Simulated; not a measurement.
# Gaps and forces of liquid Na2CO3 at 1140 K (114 atoms) up the ladder of functionals, part 3 of 3

Aim: see how levels and forces of liquid Na2CO3 at 1140 K (114 atoms) change from semilocal to hybrid functionals, and at what cost.

Kohn-Sham DFT, PBE, PAW (set soft_2), plane waves.

The cell: 19 C, 57 O and 38 Na. The network of bonds at the start is that of the classical potential that made the cell. The Brillouin zone is sampled at Γ only, in a cell whose shortest periodic width is 12 Å.

So far. Step 5 (Functional LDA): Forces differ from the reference by 322 meV/Å r.m.s., 14 % of their size; the pressure by -4.7 GPa and the gap by -0.17 eV. Step 6 (Functional PBE0): Forces differ from the reference by 430 meV/Å r.m.s., 18 % of their size; the pressure by -3.0 GPa and the gap by +2.3 eV. It took 45 s and 19 cycles; the reference's time can't be set against it, since the two runs asked for unlike analyses.

### 7. Functional PBEsol

PBEsol restores the gradient expansion of exchange for slowly varying densities and usually gives shorter bonds in solids than PBE.

This step: Kohn-Sham DFT, PBEsol, PAW (set soft_2), plane waves.

input.yaml reads:

```yaml
crystal:
  lattice:
    - [11.92881, 0.0, 0.0]
    - [0.0, 11.92881, 0.0]
    - [0.0, 0.0, 11.92881]
  atoms:
    [... the 114 atom lines of step 2 ...]
kpoints:
  mp_grid: { grid: [1, 1, 1] }
hamiltonian:
  xc: pbesol
scf:
  occupations: { method: fermi_dirac, width: 0.025 }
output:
  forces: true
  stress: true
  populations: true
  dos:
    method: { smearing: { sigma: 0.08 } }
    de: 0.1
    projected: { site_lists: { C: [C], Na: [Na], O: [O] } }
  eigenvalues: true
```

Run with:

```bash
dft run input.yaml --threads 6 --pin off --max-ram 102400MiB --backend cuda --events-out ev --progress --plain --runs-dir out
```

Numbers of over 12 decimals in the logs are rounded to 6 here.

Log:

```text
[...]
GPU FFT provider: cuFFT
GPU libraries: cuBLAS 13.8.2, cuFFT 12.4.0, cuSOLVER 12.3.4
Crystal: 114 atoms, lattice volume = 1697.428 Å³
Basis set: ecut = 420 eV, 33131 PW (Γ), exchange–correlation on 160×160×160 points (8 copies of the dense FFT grid, shifted against one another)
Bands: 494, of which v1, the nominal top of the filled ones, is band 380 counted from 1 (379 counted from 0)
Symmetry: 1 space group operations
[...]
k-points: 1
[...]
GPU buffer pool allocated for 512000 grid points (all kernels)
[...]
SCF iter   1: F=—  HF=-92761.621918 eV  |F-HF|=—  |Δ(HF+E_count)|=         —  Δρ=7.44e-3  dr2=7.65e-1  ethr=1.77e-3  ⟨swp⟩=6.0  Hψ=2022  notcnv=0  defer=16
[...]
SCF iter  10: F=—  HF=-92761.449631 eV  |F-HF|=—  |Δ(HF+E_count)|=   1.37e-6  Δρ=4.45e-6  dr2=3.32e-7  ethr=2.23e-10  ⟨swp⟩=2.0  Hψ=717  notcnv=0  defer=104
SCF iter  11: F=-92761.449631 eV  HF=-92761.449631 eV  |F-HF|=4.20e-8  |Δ(HF+E_count)|=   3.40e-7  Δρ=1.45e-6  dr2=3.95e-8  ethr=1.32e-11  ⟨swp⟩=12.0  Hψ=2631  notcnv=0
SCF 1 converged in 11 iterations: F = -92761.449631 eV  dr2 = 3.95e-8
[...]
SCF converged after 11 iterations
Free energy (F): -92761.449631 eV
[...]
Internal energy: -92761.449631 eV  (E = F + TS)
E sigma→0 (E₀):  -92761.449631 eV
Fermi energy:    4.054602 eV
[...]
Σ components = -92761.449631   (vs F -92761.449631, Δ=0.00e0)
--- Forces (eV/Å), atoms counted from 1 ---
  atom   1  C      2.34739608    -0.45429345     1.84926142
  atom   2  O     -0.73286346    -0.42997221     0.77410166
  atom   3  O      0.12792170     1.41857890     0.12059304
  atom   4  O     -1.58666453    -1.12731712    -2.77639372
[...]
atom 114  Na     0.54253204     0.04624977    -0.20213898
  max |Σ_I F_I| component: 1.08e-4 eV/Å
--- Stress (GPa, compression-positive) ---
        2.002310      -1.393274       0.381899
       -1.393273       2.919921       0.374888
        0.381898       0.374889       6.744711
  P = ⅓ Tr σ = 3.8890 GPa (38.890 kbar)
--- Band table (eV) ---
[...]
--- Löwdin populations: 114 sites ---
  site symbol       q [e]
     0      C      3.3766
     1      O      6.6495
     2      O      6.6447
[...]
113     Na      8.1745
  spilling = 0.007018 (of n_electrons = 760.000000)
```

It took 4.1 s on 1 × NVIDIA H100 80GB HBM3 with 6 threads of AMD EPYC 7R13 (Zen 3), shared host; peak memory 1.2 GiB.

That memory is the host's; the program planned up to 4.9 GiB on the GPU.

Forces differ from the reference by 119 meV/Å r.m.s., 5.0 % of their size; the pressure by -1.7 GPa.

### 8. Functional B3LYP

B3LYP mixes in a fifth of exact exchange at all ranges, with LYP correlation.

This step: Kohn-Sham DFT, B3LYP, PAW (set soft_2), plane waves.

Changes to input.yaml since step 7:

```diff
@@ -10,3 +10,3 @@
 hamiltonian:
-  xc: pbesol
+  xc: b3lyp
 scf:
```

Log:

```text
[...]
GPU FFT provider: cuFFT
GPU libraries: cuBLAS 13.8.2, cuFFT 12.4.0, cuSOLVER 12.3.4
Crystal: 114 atoms, lattice volume = 1697.428 Å³
Basis set: ecut = 420 eV, 33131 PW (Γ), exchange–correlation on 160×160×160 points (8 copies of the dense FFT grid, shifted against one another)
Bands: 494, of which v1, the nominal top of the filled ones, is band 380 counted from 1 (379 counted from 0)
Symmetry: 1 space group operations
[...]
k-points: 1
[...]
GPU buffer pool allocated for 512000 grid points (all kernels)
[...]
SCF iter   1: F=—  HF=-93864.810425 eV  |F-HF|=—  |Δ(HF+E_count)|=         —  Δρ=1.04e-2  dr2=1.28e0  ethr=1.77e-3  ⟨swp⟩=19.0  Hψ=2314  notcnv=0
[...]
SCF iter   6: F=—  HF=-93864.448565 eV  |F-HF|=—  |Δ(HF+E_count)|=   2.04e-4  Δρ=1.02e-4  dr2=1.37e-4  ethr=4.68e-8  ⟨swp⟩=4.0  Hψ=1115  notcnv=0
SCF iter   7: F=-93864.448579 eV  HF=-93864.448575 eV  |F-HF|=3.96e-6  |Δ(HF+E_count)|=   9.82e-6  Δρ=3.38e-5  dr2=1.38e-5  ethr=1.80e-8  ⟨swp⟩=4.0  Hψ=1012  notcnv=0
SCF 1 stopped early in 7 iterations: F = -93864.448579 eV  dr2 = 1.38e-5
[...]
GPU FFT provider: cuFFT
GPU libraries: cuBLAS 13.8.2, cuFFT 12.4.0, cuSOLVER 12.3.4
[...]
GPU buffer pool allocated for 512000 grid points (all kernels)
[...]
Frozen-core exchange: fock
SCF iter   1: F=—  HF=-93890.963590 eV  |F-HF|=—  |Δ(HF+E_count)|=         —  Δρ=7.12e-3  dr2=7.04e-1  ethr=1.81e-8  ⟨swp⟩=20.0  Hψ=3191  notcnv=4
[...]
SCF iter   6: F=—  HF=-93890.859594 eV  |F-HF|=—  |Δ(HF+E_count)|=   3.15e-3  Δρ=2.54e-4  dr2=1.03e-3  ethr=1.81e-8  ⟨swp⟩=9.0  Hψ=1385  notcnv=0
SCF iter   7: F=-93890.859293 eV  HF=-93890.859305 eV  |F-HF|=1.17e-5  |Δ(HF+E_count)|=   2.89e-4  Δρ=4.31e-5  dr2=2.43e-5  ethr=1.81e-8  ⟨swp⟩=4.0  Hψ=1303  notcnv=0
SCF 2 stopped early in 7 iterations: F = -93890.859293 eV  dr2 = 2.43e-5
[...]
hybrid outer 1: dexx = +1.651e-1 eV, tail = 1.42e-4 eV
GPU FFT provider: cuFFT
GPU libraries: cuBLAS 13.8.2, cuFFT 12.4.0, cuSOLVER 12.3.4
GPU buffer pool allocated for 512000 grid points (all kernels)
[...]
Frozen-core exchange: fock
SCF iter   1: F=—  HF=-93890.858003 eV  |F-HF|=—  |Δ(HF+E_count)|=         —  Δρ=4.76e-5  dr2=2.27e-5  ethr=9.34e-8  ⟨swp⟩=18.0  Hψ=1378  notcnv=0
[...]
SCF iter   5: F=—  HF=-93890.857999 eV  |F-HF|=—  |Δ(HF+E_count)|=   2.10e-8  Δρ=1.19e-6  dr2=1.32e-8  ethr=1.22e-11  ⟨swp⟩=6.0  Hψ=1048  notcnv=0  defer=2
SCF iter   6: F=-93890.857999 eV  HF=-93890.857999 eV  |F-HF|=8.00e-10  |Δ(HF+E_count)|=  1.75e-10  Δρ=4.20e-7  dr2=6.96e-9  ethr=5.99e-12 (applied; sched 1.00e-12)  ⟨swp⟩=3.0  Hψ=878  notcnv=0
SCF 3 converged in 6 iterations: F = -93890.857999 eV  dr2 = 6.96e-9
[...]
Free energy (F): -93890.857999 eV
Frozen-core exchange: fock
[...]
Internal energy: -93890.857999 eV  (E = F + TS)
E sigma→0 (E₀):  -93890.857999 eV
Fermi energy:    3.722875 eV
[...]
Σ components = -93890.857999   (vs F -93890.857999, Δ=2.91e-11)
--- Forces (eV/Å), atoms counted from 1 ---
  atom   1  C      2.47837915    -0.48862535     1.78131689
  atom   2  O     -0.82448299    -0.14045058     0.46070008
  atom   3  O     -0.15298512     1.03895768     0.11519201
  atom   4  O     -1.37255767    -1.04897284    -2.34095902
[...]
atom 114  Na     0.55517116     0.04819030    -0.22483642
  max |Σ_I F_I| component: 6.55e-4 eV/Å
--- Stress (GPa, compression-positive) ---
        1.522140      -1.371315       0.497817
       -1.371317       2.517191       0.372349
        0.497819       0.372347       6.271523
  P = ⅓ Tr σ = 3.4370 GPa (34.370 kbar)
--- Band table (eV) ---
[...]
--- Löwdin populations: 114 sites ---
  site symbol       q [e]
     0      C      3.3028
     1      O      6.6864
     2      O      6.6802
[...]
113     Na      8.1604
  spilling = 0.006951 (of n_electrons = 760.000000)
```

Elapsed: 50 s, on 1 × NVIDIA H100 80GB HBM3 with 6 threads; peak memory 4.8 GiB; 3.1 min of CPU time.

That memory is the host's; the program planned up to 5.7 GiB on the GPU.

Forces differ from the reference by 324 meV/Å r.m.s., 14 % of their size; the pressure by -2.1 GPa and the gap by +1.8 eV. It took 50 s and 20 cycles; the reference's time can't be set against it, since the two runs asked for unlike analyses.

### 9. What each setting buys

Each row is set against the plane-wave reference (Kohn-Sham DFT, PBE, PAW (set soft_2), plane waves; r.m.s. force component 2.38 eV/Å). Times are for 1 × NVIDIA H100 80GB HBM3 with 6 threads of AMD EPYC 7R13 (Zen 3), shared host. The reference's time includes grids, which some other runs skip.

```tsv
run	Δ force, r.m.s. (meV/Å)	share of r.m.s. force (%)	Δ pressure (GPa)	Δ gap (eV)	cycles	time	host memory (GiB)	planned on the GPU (GiB)
reference	-	-	-	-	10	4.2 s	1.2	4.9
functional HSE06	428	18.0	-3.01	1.54	19	51 s	4.8	5.7
functional r2SCAN (500 eV)	227	9.52	-2.63	0.441	11	6.7 s	1.5	5.7
functional LDA	322	13.5	-4.75	-0.172	11	4.3 s	1.1	4.9
functional PBE0	430	18.1	-3.04	2.31	19	45 s	4.8	5.7
functional PBEsol	119	4.98	-1.66	0.0039	11	4.1 s	1.2	4.9
functional B3LYP	324	13.6	-2.11	1.83	20	50 s	4.8	5.7
```

### 10. The reference in detail

With the settings judged, the reference run is read for its physics.

Neighbours are counted within 3.09 Å (O-Na), 1.73 Å (O-C).

Length of the force by element and coordination:

```tsv
element	coordination	atoms	mean length of the force (eV/Å)	spread	least	most
C	all	19	4.70	1.89	1.28	9.20
Na	all	38	0.722	0.269	0.289	1.47
Na	4	7	0.670	0.329	0.355	1.43
Na	5	14	0.819	0.269	0.380	1.47
Na	6	11	0.665	0.240	0.289	1.08
Na	7	6	0.660	0.149	0.351	0.822
O	all	57	4.26	2.65	0.809	11.8
O	4	27	4.02	2.06	1.27	9.01
O	5	25	4.79	3.22	0.809	11.8
O	6	5	2.86	1.15	1.37	4.84
```

Löwdin charges by element and coordination (they lack the spilled electrons, 0.046 e an atom on average):

```tsv
element	coordination	atoms	mean charge (e)	spread	least	most
C	all	19	0.640	0.0253	0.588	0.689
Na	all	38	0.788	0.0157	0.751	0.826
Na	4	7	0.797	0.0134	0.778	0.826
Na	5	14	0.787	0.0139	0.765	0.811
Na	6	11	0.785	0.0151	0.751	0.804
Na	7	6	0.786	0.0194	0.758	0.809
O	all	57	-0.647	0.0359	-0.736	-0.544
O	4	27	-0.638	0.0358	-0.704	-0.544
O	5	25	-0.659	0.0342	-0.736	-0.583
O	6	5	-0.636	0.0265	-0.677	-0.594
```

States in the cell by windows of 1 eV, zero at the Fermi level; the larger projections on atomic orbitals stand beside the total:

```tsv
from (eV)	to (eV)	total	O p	Na s	C p	O s
-10	-9	23.5	13.2	1.0	0.4	6.5
-9	-8	53.2	32.0	1.0	12.0	6.6
-8	-7	65.3	42.3	0.8	12.6	8.4
-7	-6	6.0	4.0	0.1	0.9	0.9
-6	-5	2.0	1.9	0.1	0.0	0.0
-5	-4	43.5	41.1	1.5	0.1	0.1
-4	-3	83.9	80.7	1.4	0.2	0.2
-3	-2	31.3	30.3	0.3	0.1	0.1
-2	-1	27.4	26.9	0.1	0.0	0.0
-1	0	2.0	1.9	0.0	0.0	0.0
0	1	2.0	0.1	1.4	0.1	0.3
1	2	12.8	2.3	6.5	1.9	0.8
2	3	17.8	3.2	8.6	2.8	0.8
3	4	29.4	6.2	11.5	6.3	1.0
4	5	33.0	5.7	12.4	5.4	0.8
```

The curve was stored every 0.100 eV, coarse against its broadening of 0.08 eV, so these counts are rough.

Between -26 and -10 eV lie 344 more states.

The stored curve holds about 682 of the 760 electrons; the rest, give or take the few that broadening carries across the Fermi level, lie in deeper levels below its range.

The levels nearest the highest filled one (over half full), pooled over k-points and spins:

```tsv
level less the highest filled one (eV)	occupation
-0.918	2
-0.850	2
-0.705	2
-0.693	2
-0.673	2
0	2
1.07	0
1.85	0
1.92	0
2.16	0
2.22	0
2.30	0
```

Valence density in the bc plane at fractional x = 0.587, with atoms of O and C and Na within 0.2 Å of it. It is the smooth field of the valence electrons, not physical close to the nuclei.

Ten steps, logarithmic in the rise over the least value, from '0' (0 e/Å³) to '9' (17 e/Å³), each cell a mean:
```
0233101111000000146653101464100000
0000000111000000247763114898300000
0000001332100000135542102686200000
0000013554210000012211000121111000
0111013454210000000100000000011100
3664101222100000000000000000001000
3775100000000000012100000000000000
1331000000000000155410000000000000
0000000000000000145310000000000000
0122100156510000011111332100000000
1343211489840001232113676310000000
1333100268630013576435777410000000
0111000011100014676555554210000000
0000000000000012454445431000000000
5420001111121100111356531000000013
9851012334455310001367752000000037
8741244555777520001256641000000026
3212477654566410000122210000000111
0001477632222100000000000000023331
1000234321000000000000000000135653
1000001000110000000001100000135653
1233100000110000000001100000012321
2799510111000000000000000000000000
2698511121000000012221000000000000
```
Columns run along b (11.9 Å), rows up along c (11.9 Å). Atoms in or near the plane, at fractional coordinates: O at (0.18, 0.24), O at (0.34, 0.30), O at (0.56, 0.94), C at (0.61, 0.45), O at (0.51, 0.48), O at (0.63, 0.34), O at (0.68, 0.53), Na at (0.27, 0.55), Na at (0.77, 0.92), Na at (0.01, 0.33), Na at (0.08, 0.03).

Electrostatic potential energy in the bc plane at fractional x = 0.587, with atoms of O and C and Na within 0.2 Å of it. With pseudopotentials it is smooth inside the atoms' cores, unlike the true potential.

Ten even steps from '0' (-44 eV) to '9' (8 eV), each cell a mean:
```
8767899999999999984259998546899999
9988999999999999961028986001689999
9999999989999999985579997324799999
9999998547999999999999999888999999
8878999657999999999999999999999999
7336899999999999999999999999999998
6215899999999999888899999999999998
8778899999999998854689999999999999
9999999988899998865789999999999999
9999999853588999988899989999999999
9989998600068999989998313899999999
9989999731378998424775102799999999
9999999988899998201300257999999999
9999999999999999756500389999999999
5689999988999999999852489999999987
0058998635646999999830069999999972
1279986300001699999963489999999984
7899720145423799999999999999999998
9999721389999999999999999999999899
9999987899999999999988899999994259
9999999999888899999887889999995469
9867899999888899999988889999999999
7300589999999999999999899999999999
7300589999999999999999999888999999
```
Columns run along b (11.9 Å; values clipped at the 3rd and 97th percentile), rows up along c (11.9 Å). Atoms in or near the plane, at fractional coordinates: O at (0.18, 0.24), O at (0.34, 0.30), O at (0.56, 0.94), C at (0.61, 0.45), O at (0.51, 0.48), O at (0.63, 0.34), O at (0.68, 0.53), Na at (0.27, 0.55), Na at (0.77, 0.92), Na at (0.01, 0.33), Na at (0.08, 0.03).

Mean Löwdin charges: C +0.64, Na +0.79, O -0.65 e (they miss 0.69 % of the electrons, so they add up to more than the cell's charge). The largest share in the top eV of filled states is O p (99 % of the projected weight), and in the lowest eV of empty states Na s (61 % of the projected weight).

### 11. Distances and neighbours

Bonds and neighbours are counted at the geometry of the runs.

Density 1.97 g/cm³, 14.89 Å³ an atom.

Pair distribution functions g(r), in bins of 0.2 Å:

```tsv
r (Å)	total	O-O	O-Na	O-C	Na-Na	Na-C	C-C
1.10	0.38	0.00	0.00	2.26	0.00	0.00	0.00
1.30	3.27	0.00	0.00	19.65	0.00	0.00	0.00
1.50	0.05	0.00	0.00	0.31	0.00	0.00	0.00
1.70	0.00	0.00	0.00	0.00	0.00	0.00	0.00
1.90	0.05	0.21	0.00	0.00	0.00	0.00	0.00
2.10	0.74	2.60	0.27	0.00	0.00	0.00	0.00
2.30	1.48	2.19	2.77	0.00	0.00	0.17	0.00
2.50	1.16	0.00	3.17	0.00	0.15	0.74	0.00
2.70	0.96	0.00	1.97	0.00	0.51	2.18	0.00
2.90	0.93	0.24	1.23	0.07	0.68	3.32	0.00
3.10	0.84	0.70	0.95	0.00	0.79	2.35	0.00
3.30	0.95	1.03	0.86	0.17	1.06	2.31	0.33
3.50	0.89	1.01	0.49	0.56	1.77	1.60	0.00
3.70	0.89	0.69	0.89	0.94	1.23	1.15	0.00
3.90	0.93	1.04	0.97	0.99	1.04	0.62	0.00
4.10	1.10	1.02	0.93	1.48	1.64	0.62	1.36
4.30	1.19	1.36	1.03	1.71	1.26	0.25	1.59
4.50	1.06	1.42	0.83	1.32	1.16	0.23	1.83
4.70	1.17	1.13	1.06	1.83	0.93	0.63	2.03
4.90	1.00	1.14	0.89	1.11	1.02	0.70	1.71
5.10	1.02	1.16	0.76	1.42	0.94	0.57	2.74
5.30	0.86	1.19	0.73	0.91	0.57	0.50	1.73
5.50	1.04	0.98	0.99	1.21	0.89	1.23	1.11
5.70	1.09	0.99	1.10	1.02	1.21	1.44	0.57
5.90	1.02	0.84	1.09	1.11	0.98	1.04	1.30
```

Bonds by pair of elements; cutoffs follow the first minimum of g(r), held within bounds set by covalent radii, and pairs that aren't listed don't count as bonded:

```tsv
pair A-B	cutoff (Å)	bonds	mean length (Å)	spread (Å)	shortest (Å)	B about A	A about B
O-Na	3.09	206	2.59	0.243	2.11	3.61	5.42
O-C	1.73	57	1.27	0.05	1.16	1	3
```

How many atoms have how many bonded neighbours:

```tsv
element	mean	3	4	5	6	7
C	3	19	0	0	0	0
Na	5.42	0	7	14	11	6
O	4.61	0	27	25	5	0
```

First main peaks of g(r), for some of the pairs, lie near 2.2 Å (O-O), 2.4 Å (O-Na), 1.3 Å (O-C) and 2.9 Å (Na-C). By these cutoffs all C atoms have 3, 37 % of Na atoms have 5 and 47 % of O atoms have 4 bonded neighbours.

A closer look about Na108, which has 4 bonded neighbours where the commonest count for Na is 5: 8 atoms, nearest first, numbered in the order of the input, with positions taken from that point.

```tsv
atom	x	y	z	distance (Å)	bonds	Löwdin charge (e)	Fx	Fy	Fz (eV/Å)
Na108	0.00	0.00	0.00	0.00	4	0.80	-0.16	0.37	-0.56
O59	0.33	-2.11	-1.06	2.38	4	-0.54	3.00	6.07	1.87
O12	-0.16	-0.21	2.43	2.45	5	-0.67	1.75	0.85	-0.48
O48	-2.16	1.20	-0.63	2.55	5	-0.67	-1.06	-0.71	0.80
O24	1.33	0.73	-2.28	2.73	5	-0.62	6.81	-5.63	4.38
C45	-2.85	0.08	-0.75	2.95	3	0.62	1.15	-0.44	-0.35
C21	0.40	1.26	-2.78	3.08	3	0.69	-2.25	4.35	-2.68
O46	-2.53	-0.79	-1.63	3.11	4	-0.63	1.02	0.08	-1.36
```

The column of bonds counts only the pairs O-Na within 3.09 Å, O-C within 1.73 Å; other neighbours, such as metal atoms beside each other in a compound, aren't counted, and periodic images can show an atom twice.

### 12. What came out

```json
{
  "free energy per atom": "-821.2239 eV/atom",
  "pressure": "5.547 GPa",
  "r.m.s. force component": "2.384 eV/Å",
  "gap (highest filled to lowest empty level)": "1.067 eV",
  "wall time of the 7 DFT runs": "2.7 min"
}
```

In words: In order of size, the gap is 0.894 eV (LDA), 1.07 eV (PBE), 1.07 eV (PBEsol), 1.51 eV (r2SCAN), 2.61 eV (HSE06), 2.90 eV (B3LYP) and 3.38 eV (PBE0). Among the changes of functional, dispersion, potentials or spin set against this reference, functional PBE0 moves the forces most, by 430 meV/Å r.m.s. (18 %). The gap changes by +1.54 eV with HSE06.

The highest filled and lowest empty levels differ by 1.07 eV (at Γ alone); a semilocal functional tends to put such gaps too low. In a disordered cell it changes from sample to sample and from frame to frame. With the cutoffs above, all C atoms have 3, 37 % of Na atoms have 5 and 47 % of O atoms have 4 bonded neighbours.

What to keep in mind: The force components of 2.4 eV/Å r.m.s. come partly from thermal motion and partly from the difference between the classical potential and DFT. The stress is far from hydrostatic: its diagonal is 3.6, 4.5, 8.5 GPa, compression counted positive. The pressure of 5.5 GPa is that of one thermal frame, in which the classical model's bond lengths enter as well as the volume, without the kinetic term.

[Logs are printed without paths, hosts, clocks, repeated set-up lines and the standing remarks that a program may print on its own settings, such as how far it seeks lower states.]

[Hosts, paths, dates, database ids (printed as entryN), source tags and the programs' standing remarks are cut or masked in the printed files.]
